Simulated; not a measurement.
# 1T-PdTe2 monolayer in a perpendicular field, part 2 of 3

Wanted: the out-of-plane response of the 1T-PdTe2 monolayer. A positive field points along +c.

Plane-wave DFT, PBE-D3(BJ), built-in PAW.

So far. Step 2 (Relaxation): The lattice constant a goes from 4.030 to 3.962 Å.

## 3. Atoms held, field 0, start network

A sawtooth potential applies the field, turning back in the middle of the vacuum. With the dipole correction the typed value is the field outside the slab. The induced dipole is small, so the SCF threshold is tight.

The cell differs from the one that the last finished run ended in (c 36.041 → 20.818 Å).

input.yaml reads:

```yaml
crystal:
  lattice:
    - [3.9620085155, 0.0, 0.0]
    - [-1.9810042578, 3.4312000244, 0.0]
    - [0.0, 0.0, 20.8181319536]
  atoms:
    - { symbol: Te, position: [0.6666666667, 0.3333333333, 0.432315446] }
    - { symbol: Pd, position: [0.0, 0.0, 0.5] }
    - { symbol: Te, position: [0.3333333333, 0.6666666667, 0.567684554] }
kpoints:
  mp_grid: { grid: [12, 12, 1] }
  band_path:
    path: [[0, 0, 0], [0.5, 0, 0], [0.33333333, 0.33333333, 0], [0, 0, 0]]
    npoints: 16
hamiltonian:
  xc: pbe
  dispersion: d3bj
scf:
  occupations: { method: fermi_dirac, width: 0.02585 }
  convergence: { dr2_threshold: 1.0e-10 }
efield:
  axis: 3
  dipole_correction: true
  ramp_position: 0.97
  ramp_width: 0.06
  amplitude: 0
output:
  dos: { projected: true, e_range: [-6, 5] }
  bader: true
  write_potential: true
  write_density: true
  volumetric_format: npy
  elf: true
```

Started as:

```
dft run input.yaml --threads 2 --pin off --max-ram 3072MiB --backend cpu --events-out ev --progress --plain --runs-dir out
```

Numbers of over 12 decimals in the logs are rounded to 6 here.

Log:

```text
[...]
Crystal: 3 atoms, lattice volume = 283.011 Å³
Basis set: ecut = 420 eV, 5589 PW (Γ)
Bands: 30, of which v1, the nominal top of the filled ones, is band 25 counted from 1 (24 counted from 0)
Symmetry: 6 space group operations
k-points: 19 of 144 (time reversal used)
[...]
SCF iter   1: F=—  HF=-20934.475297 eV  |F-HF|=—  |Δ(HF+E_count)|=         —  Δρ=2.65e-3  dr2=3.41e-2  ethr=1.77e-3  p=0.000 e·Å  D=3.40e-14 V/Å  ΔV_dip=-0.00 eV  dr2_dipole=6.41e-9  V_vac-E_F(+/−)=4.48/4.48 eV  ⟨swp⟩=10.6  Hψ=3060  notcnv=0
efield: sawtooth ramp at fractional position 0.9700 (set: `efield.ramp_position`, or a place that a band, a saddle search or an elastic batch's reference lends), width 0.0600; the density the first Hamiltonian is built on has a dipole p = 0.000 e·Å; the dipole correction subtracts the counter field D = 3.40e-14 V/Å, which shifts the + side's vacuum level by -0.00 eV against the − side's; the planar-averaged density in the ramp window peaks in size at 3.7e-6 e/Å³
[...]
SCF iter   2: F=—  HF=-20934.480476 eV  |F-HF|=—  |Δ(HF+E_count)|=   5.18e-3  Δρ=3.39e-3  dr2=6.54e-2  ethr=6.82e-5  p=-0.000 e·Å  D=-3.95e-5 V/Å  ΔV_dip=0.00 eV  dr2_dipole=1.13e-8  V_vac-E_F(+/−)=4.51/4.51 eV  ⟨swp⟩=4.4  Hψ=1469  notcnv=0  defer=6
[...]
SCF iter   9: F=-20934.472180 eV  HF=-20934.472180 eV  |F-HF|=1.82e-10  |Δ(HF+E_count)|=   3.94e-9  Δρ=9.77e-8  dr2=4.44e-11  ethr=1.00e-12  p=0.000 e·Å  D=3.17e-8 V/Å  ΔV_dip=-0.00 eV  dr2_dipole=1.46e-13  V_vac-E_F(+/−)=4.43/4.43 eV  ⟨swp⟩=4.5  Hψ=2038  notcnv=0
SCF 1 converged in 9 iterations: F = -20934.472180 eV  dr2 = 4.44e-11
[...]
NSCF: frozen V_eff on 49 k-points
efield: sawtooth ramp at fractional position 0.9700 (kept from the solve that this one continues, or follows in the run), width 0.0600; the density the first Hamiltonian is built on has a dipole p = 0.000 e·Å; the dipole correction subtracts the counter field D = 3.17e-8 V/Å, which shifts the + side's vacuum level by -0.00 eV against the − side's; the planar-averaged density in the ramp window peaks in size at 1.8e-7 e/Å³
WARN: The output density's exchange-correlation potential varies sharply where the density is thin. Do not read a vacuum level from v_tot or v_xc, or from such a field of the output density. On a cell that repeats whose density bears no net charge and no dipole along the vacuum's axis use v_es (v_loc + v_h of the components); under efield.dipole_correction with no amplitude use v_es + v_field, which holds any externa [...]
SCF converged after 9 iterations
Free energy (F): -20934.472180 eV
[...]
Internal energy: -20934.471424 eV  (E = F + TS)
E sigma→0 (E₀):  -20934.471802 eV
Entropy (-TS):   -0.000756 eV (-0.252 meV/atom)
Fermi energy:    0.055961 eV
Dipole field:    D = -0.000000 V/Å  (p = -0.000001 e·Å, saw-weighted, corrected)
Work function:   Φ+ = 4.4295 eV   Φ− = 4.4295 eV
Levels:          The Fermi level and band energies are counted from a zero that moves with the ramp; work functions are not
[...]
--- Band table (eV; the first three rows and the last of 19) ---
  k-point 0: bands = [... 21 lower, -2.1868, -0.8967, 0.0072, 0.0072, 1.6846, 1.6846, 3.7350, 3.9875, ... 1 higher]
  k-point 1: bands = [... 21 lower, -2.2514, -0.7917, -0.3432, -0.0929, 1.2252, 1.6086, 3.8772, 4.1354, ... 1 higher]
  k-point 2: bands = [... 21 lower, -2.4655, -1.0726, -0.5141, -0.4010, 0.4084, 1.4831, 4.1817, 4.3787, ... 1 higher]
  k-point 18: bands = [... 21 lower, -3.3932, -2.6631, -2.1211, -2.1211, 0.4489, 0.4489, 4.8225, 6.3096, ... 1 higher]
--- Bader charges: 3 sites ---
  site symbol  charge [e]  shift [e]
     0     Te      0.0934     0.0017
     1     Pd     -0.1868     0.0034
     2     Te      0.0934     0.0017
  estimated error of the sums over rays = 3.9e-4 e
```

It took 28 s on 2 threads of Intel Xeon Platinum 8375C at 2.90GHz (Ice Lake), shared host; peak memory 0.66 GiB.

Reading the cycles: dr2 is the Hartree energy of the density residual (eV), the measure of convergence; HF is the Harris–Foulkes estimate of the energy, which meets the free energy F at convergence.

This step gave:

| Item | Value |
| --- | --- |
| energy at zero smearing | -20934.4718 eV |
| dipole along the normal | -6.25e-7 e·Å |
| gap along the path | 0.1277 eV |
| smallest direct gap along the path | 0.7295 eV |
| ionisation energy, upper face | 4.478 eV |
| electron affinity, upper face | 4.351 eV |
| gap, the smaller of path and mesh | 0.1277 eV |

Running mean over a fixed 2.7 Å (it still follows the layers) of the planar mean; the ramp of the sawtooth is left out. Table of electron's electrostatic potential energy less the Fermi level by z:

```
z (Å)  electron's electrostatic potential energy less the Fermi level (eV)
  3.0                                                                 4.43
  3.5                                                                 4.43
  4.0                                                                 4.43
  4.5                                                                 4.43
  5.0                                                                 4.42
  5.5                                                                 4.41
  6.0                                                                 4.34
  6.5                                                                 4.11
  7.0                                                                 3.26
  7.5                                                                 2.23
  8.0                                                                 1.34
  8.5                                                               -0.396
  9.0                                                                -2.56
  9.5                                                                -4.41
 10.0                                                                -5.19
 10.5                                                                -5.35
 11.0                                                                -5.01
 11.5                                                                -3.85
 12.0                                                                -1.75
 12.5                                                                0.325
 13.0                                                                 1.74
 13.5                                                                 2.54
 14.0                                                                 3.66
 14.5                                                                 4.23
 15.0                                                                 4.38
 15.5                                                                 4.41
 16.0                                                                 4.43
 16.5                                                                 4.43
 17.0                                                                 4.43
 17.5                                                                 4.43
```

The density of states has structure finer than the step of the table below, so its rows give means over 0.25 eV, whole bins alone (the curve runs from -6 to 2.05 eV). Peaks (eV: height): -5.200: 10.6, -4.920: 11.1, -4.130: 8.92, -3.990: 9.64, -3.770: 8.18, 0.400: 8.82, 0.920: 6.81.

Density of states against energy, zero at the Fermi level of the run, which the smearing sets inside the gap; means over each step:

```
energy (eV)  density of states (states/eV a cell)
      -5.75                                  1.20
      -5.50                                  1.79
      -5.25                                  4.60
      -5.00                                  7.23
      -4.75                                  3.56
      -4.50                                  4.29
      -4.25                                  4.17
      -4.00                                  6.28
      -3.75                                  4.88
      -3.50                                  1.73
      -3.25                                  2.99
      -3.00                                  4.55
      -2.75                                  2.69
      -2.50                                  1.57
      -2.25                                  2.95
      -2.00                                  3.40
      -1.75                                  3.29
      -1.50                                  2.32
      -1.25                                  1.81
      -1.00                                  1.99
      -0.75                                  1.58
      -0.50                                  1.61
      -0.25                                 0.545
       0.00                                 0.180
       0.25                                  2.94
       0.50                                  2.97
       0.75                                  3.01
       1.00                                  3.74
       1.25                                  2.61
       1.50                                 0.636
       1.75                               0.00829
```

Projected DOS per atom over height of the atomic layer and energy from the Fermi level. Layers: Te Pd Te from below.

Ten even steps from '0' (0.00 states/eV) to '9' (4.29 states/eV), each cell a mean:
```
000
000
212
313
212
000
000
101
101
101
212
222
111
242
050
060
292
151
151
292
121
000
```
Columns: height of the atomic layer (Å) from 9 to 11.8; rows upwards: energy from the Fermi level (eV) from -5.96 to 2.05.

Electronic bands along the path, in eV, zero at the Fermi level of the run, which the smearing sets inside the gap:

```
  point  band 22  band 23  band 24  band 25  band 26  band 27  band 28  band 29
      Γ    -2.24    -0.95    -0.05    -0.05     1.63     1.63     3.68     3.93
halfway    -2.81    -1.76    -0.93    -0.82     0.17     1.36     4.19     4.67
      M    -3.33    -2.84    -2.10    -1.91     0.92     1.35     3.49     4.87
halfway    -3.33    -3.18    -2.05    -1.89     0.51     0.82     4.38     5.76
      K    -3.45    -2.72    -2.18    -2.18     0.39     0.39     4.77     6.25
halfway    -2.98    -1.81    -1.75    -0.64     0.41     0.73     4.71     4.79
      Γ    -2.24    -0.95    -0.05    -0.05     1.63     1.63     3.68     3.93
```

Electrostatic potential energy in the ca plane at fractional y = 0.000, with atoms of Pd within 0.2 Å of it. With pseudopotentials it is smooth inside the atoms' cores, unlike the true potential.

Values in eV, 6 rows by 16 columns, each cell a mean:
```
  4   4   4   4   4   4   4   0 -24 -19   2   4   4   4   4   4
  4   4   4   4   4   4   3   0  -5  -4   0   3   4   4   4   4
  4   4   4   4   4   4   1  -5   0  -1  -5   2   4   4   4   4
  4   4   4   4   4   4   1  -3   0  -1  -3   2   4   4   4   4
  4   4   4   4   4   4   3   1 -12  -8   1   4   4   4   4   4
  4   4   4   4   4   4   4   0 -26 -21   2   4   4   4   4   4
```
Columns run along c (16.0 Å, from fractional 0.08 to 0.85 of the cell; values clipped at the 3rd and 97th percentile), rows up along a (4.0 Å). Atoms in or near the plane, at fractional coordinates: Pd at (0.50, 0.00).

Valence density in the ca plane at fractional y = 0.000, with atoms of Pd within 0.2 Å of it. It is the smooth field of the valence electrons, not physical close to the nuclei.

Values in units of 1e0 e/Å³, 6 rows by 16 columns, each cell a mean:
```
0.0 0.0 0.0 0.0 0.0 0.0 0.0 0.2 5.5 3.6 0.1 0.0 0.0 0.0 0.0 0.0
0.0 0.0 0.0 0.0 0.0 0.0 0.1 0.2 0.5 0.4 0.2 0.0 0.0 0.0 0.0 0.0
0.0 0.0 0.0 0.0 0.0 0.0 0.1 0.3 0.2 0.2 0.3 0.1 0.0 0.0 0.0 0.0
0.0 0.0 0.0 0.0 0.0 0.0 0.1 0.3 0.2 0.2 0.3 0.1 0.0 0.0 0.0 0.0
0.0 0.0 0.0 0.0 0.0 0.0 0.1 0.2 1.2 0.9 0.2 0.0 0.0 0.0 0.0 0.0
0.0 0.0 0.0 0.0 0.0 0.0 0.0 0.3 7.5 5.1 0.1 0.0 0.0 0.0 0.0 0.0
```
Columns run along c (16.0 Å, from fractional 0.08 to 0.85 of the cell), rows up along a (4.0 Å). Atoms in or near the plane, at fractional coordinates: Pd at (0.50, 0.00).

ELF in the ca plane at fractional y = 0.000, with atoms of Pd within 0.2 Å of it. It is the smooth field of the valence electrons, not physical close to the nuclei.

Values, 6 rows by 16 columns, each cell a mean:
```
0.00 0.00 0.00 0.00 0.00 0.01 0.07 0.22 0.44 0.40 0.19 0.05 0.01 0.00 0.00 0.00
0.00 0.00 0.00 0.00 0.01 0.09 0.35 0.45 0.29 0.32 0.46 0.29 0.06 0.00 0.00 0.00
0.00 0.00 0.00 0.00 0.03 0.26 0.63 0.55 0.33 0.40 0.58 0.59 0.17 0.01 0.00 0.00
0.00 0.00 0.00 0.00 0.02 0.22 0.58 0.56 0.32 0.39 0.58 0.53 0.14 0.01 0.00 0.00
0.00 0.00 0.00 0.00 0.01 0.05 0.23 0.36 0.33 0.31 0.36 0.18 0.03 0.00 0.00 0.00
0.00 0.00 0.00 0.00 0.00 0.01 0.05 0.21 0.45 0.43 0.16 0.03 0.00 0.00 0.00 0.00
```
Columns run along c (16.0 Å, from fractional 0.08 to 0.85 of the cell), rows up along a (4.0 Å). Atoms in or near the plane, at fractional coordinates: Pd at (0.50, 0.00).

The gap is 0.13 eV, with the valence edge 4.48 eV and the conduction edge 4.35 eV under the upper vacuum level. Spin-orbit coupling, left out in this run, matters for the bands of elements this heavy.

## 4. Single point, field 0.03 V/Å

input.yaml, as its differences from that of step 3:

```diff
@@ -25,6 +25,4 @@
   ramp_width: 0.06
-  amplitude: 0
+  amplitude: 0.03
 output:
-  dos: { projected: true, e_range: [-6, 5] }
-  bader: true
   write_potential: true
@@ -32,2 +30 @@
   volumetric_format: npy
-  elf: true
```

Log:

```text
[...]
Crystal: 3 atoms, lattice volume = 283.011 Å³
Basis set: ecut = 420 eV, 5589 PW (Γ)
Bands: 30, of which v1, the nominal top of the filled ones, is band 25 counted from 1 (24 counted from 0)
Symmetry: 6 space group operations
k-points: 19 of 144 (time reversal used)
[...]
k-point 0: bands = [... 21 lower, -2.1869, -0.8967, 0.0071, 0.0071, 1.6845, 1.6845, 3.7225, 3.9957, ... 1 higher]
  k-point 1: bands = [... 21 lower, -2.2515, -0.7918, -0.3433, -0.0929, 1.2251, 1.6086, 3.8619, 4.1473, ... 1 higher]
  k-point 2: bands = [... 21 lower, -2.4655, -1.0727, -0.5142, -0.4011, 0.4083, 1.4830, 4.1613, 4.3961, ... 1 higher]
  k-point 18: bands = [... 21 lower, -3.3932, -2.6632, -2.1221, -2.1203, 0.4487, 0.4489, 4.8223, 6.3016, ... 1 higher]
[key lines of the parts left out:]
SCF converged after 12 iterations
Free energy (F): -20934.472370 eV
Fermi energy:    0.055892 eV
Dipole field:    D = 0.008101 V/Å  (p = 0.012670 e·Å, saw-weighted, corrected)
```

It took 18 s on 2 threads; peak memory 0.58 GiB; 35 s of CPU time.

The dipole is 0.0127 e·Å, and the gap 0.128 eV.

## 5. Atoms held, field -0.03 V/Å

input.yaml, as its differences from that of step 4:

```diff
@@ -25,3 +25,3 @@
   ramp_width: 0.06
-  amplitude: 0.03
+  amplitude: -0.03
 output:
```

Log:

```text
[...]
Crystal: 3 atoms, lattice volume = 283.011 Å³
Basis set: ecut = 420 eV, 5589 PW (Γ)
Bands: 30, of which v1, the nominal top of the filled ones, is band 25 counted from 1 (24 counted from 0)
Symmetry: 6 space group operations
k-points: 19 of 144 (time reversal used)
[...]
k-point 0: bands = [... 21 lower, -2.1869, -0.8967, 0.0071, 0.0071, 1.6845, 1.6845, 3.7225, 3.9957, ... 1 higher]
  k-point 1: bands = [... 21 lower, -2.2515, -0.7918, -0.3433, -0.0929, 1.2251, 1.6086, 3.8619, 4.1473, ... 1 higher]
  k-point 2: bands = [... 21 lower, -2.4655, -1.0727, -0.5142, -0.4011, 0.4083, 1.4830, 4.1613, 4.3961, ... 1 higher]
  k-point 18: bands = [... 21 lower, -3.3932, -2.6632, -2.1221, -2.1203, 0.4487, 0.4489, 4.8223, 6.3016, ... 1 higher]
[key lines of the parts left out:]
SCF converged after 12 iterations
Free energy (F): -20934.472370 eV
Fermi energy:    0.055892 eV
Dipole field:    D = -0.008101 V/Å  (p = -0.012670 e·Å, saw-weighted, corrected)
```

The job ended after 14 s (2 threads; peak memory 0.59 GiB; 27 s of CPU time).

The dipole is -0.0127 e·Å, and the gap 0.128 eV.

## 6. Single point, field 0.15 V/Å

input.yaml, as its differences from that of step 5:

```diff
@@ -23,5 +23,5 @@
   dipole_correction: true
-  ramp_position: 0.97
-  ramp_width: 0.06
-  amplitude: -0.03
+  ramp_position: 0.9558
+  ramp_width: 0.0884
+  amplitude: 0.15
 output:
```

Log:

```text
[...]
Crystal: 3 atoms, lattice volume = 283.011 Å³
Basis set: ecut = 420 eV, 5589 PW (Γ)
Bands: 30, of which v1, the nominal top of the filled ones, is band 25 counted from 1 (24 counted from 0)
Symmetry: 6 space group operations
k-points: 19 of 144 (time reversal used)
[...]
k-point 0: bands = [... 21 lower, -2.1889, -0.8985, 0.0054, 0.0054, 1.6828, 1.6828, 3.5156, 4.0988, ... 1 higher]
  k-point 1: bands = [... 21 lower, -2.2534, -0.7937, -0.3449, -0.0947, 1.2234, 1.6069, 3.6314, 4.2937, ... 1 higher]
  k-point 2: bands = [... 21 lower, -2.4673, -1.0747, -0.5158, -0.4028, 0.4066, 1.4813, 3.9063, 4.5774, ... 1 higher]
  k-point 18: bands = [... 21 lower, -3.3950, -2.6648, -2.1273, -2.1185, 0.4467, 0.4475, 4.8185, 6.2599, ... 1 higher]
[key lines of the parts left out:]
SCF converged after 12 iterations
Free energy (F): -20934.476931 eV
Fermi energy:    0.054159 eV
Dipole field:    D = 0.040509 V/Å  (p = 0.063357 e·Å, saw-weighted, corrected)
```

The job ended after 19 s (2 threads; peak memory 0.59 GiB).

The dipole is 0.0634 e·Å, and the gap 0.128 eV.

## 7. Single point, field 0.25 V/Å

input.yaml, as its differences from that of step 6:

```diff
@@ -25,3 +25,3 @@
   ramp_width: 0.0884
-  amplitude: 0.15
+  amplitude: 0.25
 output:
```

Log:

```text
[...]
Crystal: 3 atoms, lattice volume = 283.011 Å³
Basis set: ecut = 420 eV, 5589 PW (Γ)
Bands: 30, of which v1, the nominal top of the filled ones, is band 25 counted from 1 (24 counted from 0)
Symmetry: 6 space group operations
k-points: 19 of 144 (time reversal used)
[...]
k-point 0: bands = [... 21 lower, -2.1926, -0.9018, 0.0021, 0.0021, 1.6796, 1.6796, 3.2494, 4.1575, ... 1 higher]
  k-point 1: bands = [... 21 lower, -2.2570, -0.7973, -0.3480, -0.0979, 1.2202, 1.6037, 3.3525, 4.3001, ... 1 higher]
  k-point 2: bands = [... 21 lower, -2.4707, -1.0784, -0.5190, -0.4061, 0.4034, 1.4781, 3.6206, 4.5918, ... 1 higher]
  k-point 18: bands = [... 21 lower, -3.3982, -2.6679, -2.1335, -2.1187, 0.4433, 0.4445, 4.8113, 6.2126, ... 1 higher]
[key lines of the parts left out:]
SCF converged after 12 iterations
Free energy (F): -20934.485381 eV
Fermi energy:    0.050929 eV
Dipole field:    D = 0.067552 V/Å  (p = 0.105653 e·Å, saw-weighted, corrected)
```

Wall time 14 s (2 threads); peak memory 0.59 GiB.

The dipole is 0.106 e·Å, and the gap 0.128 eV.

## 8. Atoms held, field -0.25 V/Å

input.yaml, as its differences from that of step 7:

```diff
@@ -25,4 +25,6 @@
   ramp_width: 0.0884
-  amplitude: 0.25
+  amplitude: -0.25
 output:
+  dos: { projected: true, e_range: [-6, 5] }
+  bader: true
   write_potential: true
@@ -30 +32,2 @@
   volumetric_format: npy
+  elf: true
```

Log:

```text
[...]
Crystal: 3 atoms, lattice volume = 283.011 Å³
Basis set: ecut = 420 eV, 5589 PW (Γ)
Bands: 30, of which v1, the nominal top of the filled ones, is band 25 counted from 1 (24 counted from 0)
Symmetry: 6 space group operations
k-points: 19 of 144 (time reversal used)
[...]
k-point 2: bands = [... 21 lower, -2.4707, -1.0784, -0.5190, -0.4061, 0.4034, 1.4781, 3.6206, 4.5918, ... 1 higher]
  k-point 18: bands = [... 21 lower, -3.3982, -2.6679, -2.1335, -2.1187, 0.4433, 0.4445, 4.8113, 6.2126, ... 1 higher]
--- Bader charges: 3 sites ---
  site symbol  charge [e]  shift [e]
     0     Te      0.1149     0.0017
     1     Pd     -0.1869     0.0034
     2     Te      0.0720     0.0017
  estimated error of the sums over rays = 4.1e-4 e
[key lines of the parts left out:]
SCF converged after 12 iterations
Free energy (F): -20934.485381 eV
Fermi energy:    0.050929 eV
Dipole field:    D = -0.067552 V/Å  (p = -0.105653 e·Å, saw-weighted, corrected)
```

Run time: 24 s. Hardware: 2 threads; peak memory 0.64 GiB.

The dipole is -0.106 e·Å, and the gap 0.128 eV.

[end of part 2 of 3]

[Logs are printed without paths, hosts, clocks, repeated set-up lines and the standing remarks that a program may print on its own settings, such as how far it seeks lower states.]

[Hosts, paths, dates, database ids (printed as entryN), source tags and the programs' standing remarks are cut or masked in the printed files.]

[Maps of the electrostatic potential energy from the program leave out the sawtooth potential of an applied field or a dipole correction, so their vacuum need not be flat; planar profiles and work functions include it.]

[The density of states shown here was stored with 400 of the rows of the run's finer table, so its peaks can read low, often by over a quarter, or be missed, and its means over a window can be off by a tenth or more.]
